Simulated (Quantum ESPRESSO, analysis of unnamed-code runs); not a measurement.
Computed results, one entry a study.

## BN (F-43m):Be_B (−1), modes by finite differences (Quantum ESPRESSO)

The cell holds 64 atoms: 31 B, 32 N and 1 Be. Its edges and angles: a = 7.249 Å, b = 7.249 Å, c = 7.249 Å, α = 90.0°, β = 90.0°, γ = 90.0°. It derives from BN. Nearest the centre at fractional (0.500, 0.500, 0.500): Be57 at 0.01 Å, N46 at 1.65 Å, N53 at 1.66 Å, N8 at 1.66 Å, N31 at 1.66 Å, B59 at 2.56 Å, B44 at 2.56 Å, B60 at 2.56 Å. The cell carries charge −1.

* method: Quantum ESPRESSO plane-wave DFT, PBE, GBRV 1.5 PBE potentials; relaxation of all atoms of a defect supercell at fixed charge in a uniform background (and 2 further levels or steps)
* program: Quantum ESPRESSO 7.5 and analysis of the unnamed code runs 0.2.0
* settings of one run: cutoff 612.256 eV, 137 bands, valence N: 5.0, B: 3.0, Be: 4.0 e, potential kinds N: us, B: us, Be: us
* cost: 31 runs, 6.4 min in all on 4 MPI ranks of Arm Neoverse V1, shared host (the runs of this entry)
* notes: The cell carries charge −1 in a uniform background. Limits: harmonic modes at zero temperature, one cell at the zone centre, and PBE’s own bond lengths, which move frequencies by a few per cent; hydrogen in a bridge or a short hydrogen bond is strongly anharmonic, and modes on the outer displaced atoms depend on the cut.
* atoms displaced: 5
* highest modes: 962 (3 modes), 885 (5 modes), 862, 833 (3 modes) cm⁻¹
* highest mode lies on: Be57, share 0.56

The highest mode lies at 962 cm⁻¹, with a share of 0.56 on Be57. In the relaxed cell the nearest neighbours of Be57 are N31 at 1.66 Å, N53 at 1.66 Å and N46 at 1.66 Å.

[Hosts, paths, dates, database ids (printed as entryN), source tags and the programs' standing remarks are cut or masked in the printed files.]
